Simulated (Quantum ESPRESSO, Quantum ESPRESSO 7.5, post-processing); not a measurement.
**2H-VSe2, 1 layer: parallel layout and speed**

Which layout of ranks, pools and threads suits 2H-VSe2, 1 layer? The physics should not care; the clock does.

Calculated with Quantum ESPRESSO 7.5; plane-wave DFT, PBE, GBRV ultrasoft pseudopotentials.

Report form: the programs' logs are mostly left out.

**1. Set-up**

The cell holds 3 atoms: 2 Se and 1 V. Cell: a = 3.330 Å, b = 3.330 Å, c = 20.492 Å, α = 90.0°, β = 90.0°, γ = 120.0°. It derives from VSe2. Vacuum lies along c.

**2. Ground state: 4 ranks, 4 pools, 1 thread a rank**

The first run is the reference of the series.

The input, c0.in:

```
&control
  prefix = 'c0'
  outdir = './out'
  pseudo_dir = './pseudo'
  calculation = 'scf'
  tprnfor = .true.
/
&system
  ibrav = 0
  nat = 3
  ntyp = 2
  ecutwfc = 40
  ecutrho = 200
  occupations = 'smearing'
  smearing = 'fd'
  degauss = 0.004
  assume_isolated = 'esm'
  esm_bc = 'bc1'
  nspin = 2
  starting_magnetization(2) = 0.17
/
&electrons
  conv_thr = 1e-07
  mixing_beta = 0.4
  electron_maxstep = 120
  mixing_mode = 'local-TF'
/
ATOMIC_SPECIES
  Se  78.9710  se_pbe_v1.uspp.F.UPF
  V   50.9415  v_pbe_v1.4.uspp.F.UPF
CELL_PARAMETERS angstrom
  3.33000000000000 0.00000000000000 0.00000000000000
  -1.66500000000000 2.88386459460218 0.00000000000000
  0.00000000000000 0.00000000000000 20.49176688798093
ATOMIC_POSITIONS crystal
  Se  0.333333333333 0.666666666667 -0.085199263369
  V   0.000000000000 0.000000000000 0.000000000000
  Se  0.333333333333 0.666666666667 0.085199263369
K_POINTS automatic
  12 12 1 0 0 0
```

Command:

```
> OMP_NUM_THREADS=1 mpirun -n 4 pw.x -nk 4 -in c0.in > c0.out
```

The job ended after 37 s (4 MPI ranks of Arm Neoverse V2, shared host; peak memory 0.63 GiB).

Read from the output:

```
free energy                                                    : -3162.2025 eV
energy at zero smearing                                        : -3162.2011 eV
Fermi energy                                                   : -5.288 eV
magnetization                                                  : 0.99 μB
absolute magnetization                                         : 1.49 μB
site moments                                                   : -0.0911, 1.023, -0.0911 μB
vacuum line at the lower end of the cell, over the Fermi level : 5.288 eV
vacuum line at the upper end of the cell, over the Fermi level : 5.288 eV
```

Electrostatic potential energy of an electron; zero at the Fermi level. Potential energy, planar mean against z:

| z (Å) | potential energy, planar mean (eV) |
| --- | --- |
| -10.0 | 5.29 |
| -9.5 | 5.29 |
| -9.0 | 5.29 |
| -8.5 | 5.29 |
| -8.0 | 5.29 |
| -7.5 | 5.29 |
| -7.0 | 5.29 |
| -6.5 | 5.29 |
| -6.0 | 5.29 |
| -5.5 | 5.29 |
| -5.0 | 5.29 |
| -4.5 | 5.27 |
| -4.0 | 5.23 |
| -3.5 | 5.01 |
| -3.0 | 4.05 |
| -2.5 | -0.106 |
| -2.0 | -12.4 |
| -1.5 | -13.0 |
| -1.0 | -3.12 |
| -0.5 | -6.87 |
| 0.0 | -13.7 |
| 0.5 | -6.87 |
| 1.0 | -3.12 |
| 1.5 | -13.0 |
| 2.0 | -12.4 |
| 2.5 | -0.106 |
| 3.0 | 4.05 |
| 3.5 | 5.01 |
| 4.0 | 5.23 |
| 4.5 | 5.27 |
| 5.0 | 5.29 |
| 5.5 | 5.29 |
| 6.0 | 5.29 |
| 6.5 | 5.29 |
| 7.0 | 5.29 |
| 7.5 | 5.29 |
| 8.0 | 5.29 |
| 8.5 | 5.29 |
| 9.0 | 5.29 |
| 9.5 | 5.29 |
| 10.0 | 5.29 |

The program's own clock; routines nest. Time by routine:

```csv
routine,wall time (s),calls
PWSCF,36.37,1
electrons,34.93,1
c_bands,22,19
cegterg,19.84,190
h_psi,14.35,1054
fftw,11.74,23984
vloc_psi,11.5,1054
sum_band,5.55,19
mix_rho,3.38,19
newd,2.06,19
v_of_rho,1.98,19
calbec,1.84,1284
ffts,1.69,1933
add_vuspsi,1.42,1054
```

The vacuum levels are read from the outermost 0.7 Å of the cell on either side.

The run needed 18 iterations to bring the estimated error under 1e-07 Ry; the largest force on any atom, held or free, is 1.66 eV/Å, so this geometry is far from relaxed and its levels are not those of the real material. The cell keeps a moment of 1.0 μB.

Inside the slab this potential holds the local part of the pseudopotentials, which can be repulsive at the nuclei; only its value in the vacuum has a meaning of its own.

**3. Ground state: 4 ranks, 2 pools, 1 thread a rank**

c1.in, as its differences from the input of step 2:

```diff
@@ -1,3 +1,3 @@
 &control
-  prefix = 'c0'
+  prefix = 'c1'
   outdir = './out'
```

Command:

```
> OMP_NUM_THREADS=1 mpirun -n 4 pw.x -nk 2 -in c1.in > c1.out
```

Wall time 33 s (4 MPI ranks); peak memory 0.54 GiB.

Read from the output:

| Property | Result |
| --- | --- |
| Fermi energy | -5.290 eV |
| site moments | -0.091, 1.023, -0.091 μB |
| vacuum line at the lower end of the cell, over the Fermi level | 5.290 eV |
| vacuum line at the upper end of the cell, over the Fermi level | 5.290 eV |

The program's own clock; routines nest. Time by routine:

| routine | wall time (s) | calls |
| --- | --- | --- |
| PWSCF | 32.04 | 1 |
| electrons | 30.91 | 1 |
| c_bands | 21.66 | 18 |
| cegterg | 19.92 | 342 |
| h_psi | 14.86 | 1951 |
| fftw | 12.88 | 44222 |
| vloc_psi | 12.31 | 1951 |
| sum_band | 5.22 | 18 |
| newd | 1.76 | 18 |
| calbec | 1.66 | 2369 |
| mix_rho | 1.46 | 18 |
| h_psi:calbec | 1.25 | 1951 |
| add_vuspsi | 1.24 | 1951 |
| s_psi | 1.2 | 1951 |

Counted from each run's own zero (the Fermi level), the vacuum level differs from the first run's by +1 meV.

**4. SCF with pw.x: 4 ranks, 1 pool, 1 thread a rank**

c2.in, as its differences from the input of step 3:

```diff
@@ -1,3 +1,3 @@
 &control
-  prefix = 'c1'
+  prefix = 'c2'
   outdir = './out'
```

Command:

```
> OMP_NUM_THREADS=1 mpirun -n 4 pw.x -nk 1 -in c2.in > c2.out
```

Elapsed: 30 s, on 4 MPI ranks; peak memory 0.49 GiB; 2 min of CPU time.

Read from the output:

| Item | Value |
| --- | --- |
| Fermi energy | -5.289 eV |
| site moments | -0.0911, 1.023, -0.0911 μB |
| vacuum line at the lower end of the cell, over the Fermi level | 5.289 eV |
| vacuum line at the upper end of the cell, over the Fermi level | 5.289 eV |

The program's own clock; routines nest. Time by routine:

```
     routine  wall time (s)  calls
       PWSCF          29.56      1
   electrons          28.45      1
     c_bands          20.34     18
     cegterg          19.35    684
       h_psi          14.28   3721
        fftw          12.63  82232
    vloc_psi          11.91   3721
    sum_band           5.27     18
        newd           1.65     18
      calbec           1.62   4557
h_psi:calbec            1.2   3721
  add_vuspsi            1.1   3721
       s_psi           1.07   3721
     cdiaghg           0.89   3645
```

Counted from each run's own zero (the Fermi level), the vacuum level differs from the first run's by +1 meV.

**5. Ground state: 2 ranks, 2 pools, 2 threads a rank**

c3.in, as its differences from the input of step 4:

```diff
@@ -1,3 +1,3 @@
 &control
-  prefix = 'c2'
+  prefix = 'c3'
   outdir = './out'
```

Command:

```
> OMP_NUM_THREADS=2 mpirun -n 2 pw.x -nk 2 -in c3.in > c3.out
```

Run time: 2.9 min. Hardware: 2 MPI ranks; peak memory 0.4 GiB; 7.1 min of CPU time.

The program's own clock; routines nest. Time by routine:

```csv
routine,wall time (s),calls
PWSCF,173.4,1
electrons,169.6,1
c_bands,135.9,19
fftw,135.1,43057
cegterg,124.9,361
h_psi,121.8,1882
vloc_psi,119,1882
sum_band,27.05,19
newd,3.51,19
init_run,3.18,1
wfcinit,2.58,1
mix_rho,1.94,19
calbec,1.79,2319
h_psi:calbec,1.34,1882
```

Counted from each run's own zero (the Fermi level), the vacuum level differs from the first run's by +1 meV.

**6. Self-consistent run: 2 ranks, 1 pool, 2 threads a rank**

c4.in, as its differences from the input of step 5:

```diff
@@ -1,3 +1,3 @@
 &control
-  prefix = 'c3'
+  prefix = 'c4'
   outdir = './out'
```

Command:

```
> OMP_NUM_THREADS=2 mpirun -n 2 pw.x -nk 1 -in c4.in > c4.out
```

Wall time 49 s (2 MPI ranks); peak memory 0.41 GiB; 2.3 min of CPU time.

Read from the output:

```
Fermi energy                                                   : -5.290 eV
site moments                                                   : -0.091, 1.023, -0.091 μB
vacuum line at the lower end of the cell, over the Fermi level : 5.290 eV
vacuum line at the upper end of the cell, over the Fermi level : 5.290 eV
```

The program's own clock; routines nest. Time by routine:

```
     routine  wall time (s)  calls
       PWSCF          47.97      1
   electrons          46.46      1
     c_bands           31.4     20
     cegterg          29.22    760
       h_psi          22.86   3965
    vloc_psi          19.82   3965
        fftw          19.09  91556
    sum_band           9.65     20
        newd            3.5     20
      calbec           2.01   4877
h_psi:calbec           1.51   3965
  add_vuspsi           1.39   3965
     mix_rho            1.3     20
       s_psi            1.3   3965
```

Counted from each run's own zero (the Fermi level), the vacuum level differs from the first run's by +2 meV.

**7. Self-consistent run: 1 rank, 1 pool, 4 threads a rank**

c5.in, as its differences from the input of step 6:

```diff
@@ -1,3 +1,3 @@
 &control
-  prefix = 'c4'
+  prefix = 'c5'
   outdir = './out'
```

Command:

```
> OMP_NUM_THREADS=4 pw.x -nk 1 -in c5.in > c5.out
```

It took 8.7 min on 1 MPI rank; peak memory 0.35 GiB.

Read from the output:

```
Fermi energy                                                   : -5.289 eV
site moments                                                   : -0.0911, 1.023, -0.0911 μB
vacuum line at the lower end of the cell, over the Fermi level : 5.289 eV
vacuum line at the upper end of the cell, over the Fermi level : 5.289 eV
```

The program's own clock; routines nest. Time by routine:

```
     routine  wall time (s)  calls
       PWSCF          519.1      1
   electrons          508.4      1
        fftw          479.3  77292
     c_bands          422.2     17
       h_psi          420.5   3505
     cegterg          418.6    646
    vloc_psi          417.4   3505
    sum_band          78.64     17
    init_run           9.73      1
     wfcinit           8.96      1
        newd           5.64     17
      calbec           1.99   4303
   init_us_2           1.85   1368
h_psi:calbec           1.49   3505
```

Counted from each run's own zero (the Fermi level), the vacuum level differs from the first run's by +1 meV.

**8. Ground state: 2 ranks, 2 pools, 1 thread a rank**

c6.in, as its differences from the input of step 7:

```diff
@@ -1,3 +1,3 @@
 &control
-  prefix = 'c5'
+  prefix = 'c6'
   outdir = './out'
```

Command:

```
> OMP_NUM_THREADS=1 mpirun -n 2 pw.x -nk 2 -in c6.in > c6.out
```

The job ended after 59 s (2 MPI ranks; peak memory 0.45 GiB).

Numbers from this step:

```
Fermi energy                                                   : -5.290 eV
vacuum line at the lower end of the cell, over the Fermi level : 5.290 eV
vacuum line at the upper end of the cell, over the Fermi level : 5.290 eV
```

The program's own clock; routines nest. Time by routine:

```
     routine  wall time (s)  calls
       PWSCF          58.65      1
   electrons          56.64      1
     c_bands          37.58     19
     cegterg           33.6    361
       h_psi          24.46   1922
        fftw          20.15  43621
    vloc_psi          19.58   1922
    sum_band          10.36     19
        newd           3.84     19
      calbec           3.21   2359
     mix_rho            3.1     19
  add_vuspsi           2.42   1922
       s_psi           2.38   1922
h_psi:calbec           2.35   1922
```

Counted from each run's own zero (the Fermi level), the vacuum level differs from the first run's by +2 meV.

**9. SCF with pw.x: 1 rank, 1 pool, 1 thread a rank**

c7.in, as its differences from the input of step 8:

```diff
@@ -1,3 +1,3 @@
 &control
-  prefix = 'c6'
+  prefix = 'c7'
   outdir = './out'
```

Command:

```
> OMP_NUM_THREADS=1 pw.x -nk 1 -in c7.in > c7.out
```

The job ended after 93 s (1 MPI rank; peak memory 0.35 GiB).

Numbers from this step:

```
Fermi energy                                                   : -5.289 eV
vacuum line at the lower end of the cell, over the Fermi level : 5.289 eV
vacuum line at the upper end of the cell, over the Fermi level : 5.289 eV
```

The program's own clock; routines nest. Time by routine:

| routine | wall time (s) | calls |
| --- | --- | --- |
| PWSCF | 92.6 | 1 |
| electrons | 89.41 | 1 |
| c_bands | 61.84 | 17 |
| cegterg | 58.24 | 646 |
| h_psi | 42.35 | 3499 |
| fftw | 34.83 | 77210 |
| vloc_psi | 33.78 | 3499 |
| sum_band | 17.53 | 17 |
| newd | 5.99 | 17 |
| calbec | 5.65 | 4297 |
| add_vuspsi | 4.27 | 3499 |
| s_psi | 4.17 | 3499 |
| h_psi:calbec | 4.12 | 3499 |
| mix_rho | 2.69 | 17 |

Counted from each run's own zero (the Fermi level), the vacuum level differs from the first run's by +0 meV.

**10. The series side by side**

All levels:

| level | vacuum level over the Fermi level (eV) | its change from the first (meV) | energy from the first (meV an atom) | SCF iterations | wall time (s) | peak memory (GiB) | CPU time (s) |
| --- | --- | --- | --- | --- | --- | --- | --- |
| 4 ranks, 4 pools, 1 thread a rank | 5.288 | 0 | 0 | 18 | 36.92 | 0.63 | 147.3 |
| 4 ranks, 2 pools, 1 thread a rank | 5.29 | 1.4 | 9.30e-4 | 17 | 32.59 | 0.54 | 130 |
| 4 ranks, 1 pool, 1 thread a rank | 5.289 | 1 | 7.94e-4 | 17 | 30.1 | 0.49 | 120 |
| 2 ranks, 2 pools, 2 threads a rank | 5.289 | 0.6 | 0.001678 | 18 | 173.9 | 0.4 | 423.7 |
| 2 ranks, 1 pool, 2 threads a rank | 5.29 | 1.8 | 0.001088 | 19 | 48.52 | 0.41 | 140 |
| 1 rank, 1 pool, 4 threads a rank | 5.289 | 0.9 | 0.001179 | 16 | 519.5 | 0.35 | 833.8 |
| 2 ranks, 2 pools, 1 thread a rank | 5.29 | 1.7 | 0.00102 | 18 | 59.19 | 0.45 | 118.2 |
| 1 rank, 1 pool, 1 thread a rank | 5.289 | 0.4 | 0.001111 | 16 | 93.06 | 0.35 | 93.03 |

**11. Worked from the printed numbers**

Efficiency = (t₁ n₁)/(t₂ n₂) an iteration = (93.1/16 × 1) / (30.1/17 × 4) = 0.82.

**12. What came out**

```
fastest                            : 4 ranks, 1 pool, 1 thread a rank: 30 s, 17 iterations
slowest that converged             : 1 rank, 1 pool, 4 threads a rank: 8.7 min, 16 iterations
largest change of the vacuum level : 2 meV
```

**Reading.** The fastest choice is 4 ranks, 1 pool, 1 thread a rank: 30 s, 17 iterations. From 1 to 4 cores the time an iteration falls from 5.8 to 1.8 s, a parallel efficiency of 82 % by this measure and of 77 % in wall time; iterations differ in number and cost. On all 4 cores the layouts span 1.8 s (4 ranks, 1 pool, 1 thread a rank) to 32 s an iteration (1 rank, 1 pool, 4 threads a rank), and 0.35 to 0.63 GiB. Some layouts with several threads a rank ran hardly faster than one core, or slower; the cause (binding, or neighbours on the host) was not examined. The vacuum level agrees within 2 meV over all layouts, so the choice is one of cost and memory. Iteration counts run from 16 to 19 with the layout alone. The sheet is magnetic and may have a gap, in which case the Fermi level sits where the smearing puts it. The times come from a shared host and are rough. Peak memory is sampled during the run and can miss the peak. The geometry is as built, not relaxed.

[Logs are printed without paths, hosts, clocks, repeated set-up lines and the standing remarks that a program may print on its own settings, such as how far it seeks lower states.]

[Hosts, paths, dates, database ids (printed as entryN), source tags and the programs' standing remarks are cut or masked in the printed files.]

[Maps of the electrostatic potential energy from the unnamed code leave out the sawtooth potential of an applied field or a dipole correction, so their vacuum need not be flat; planar profiles and work functions include it.]
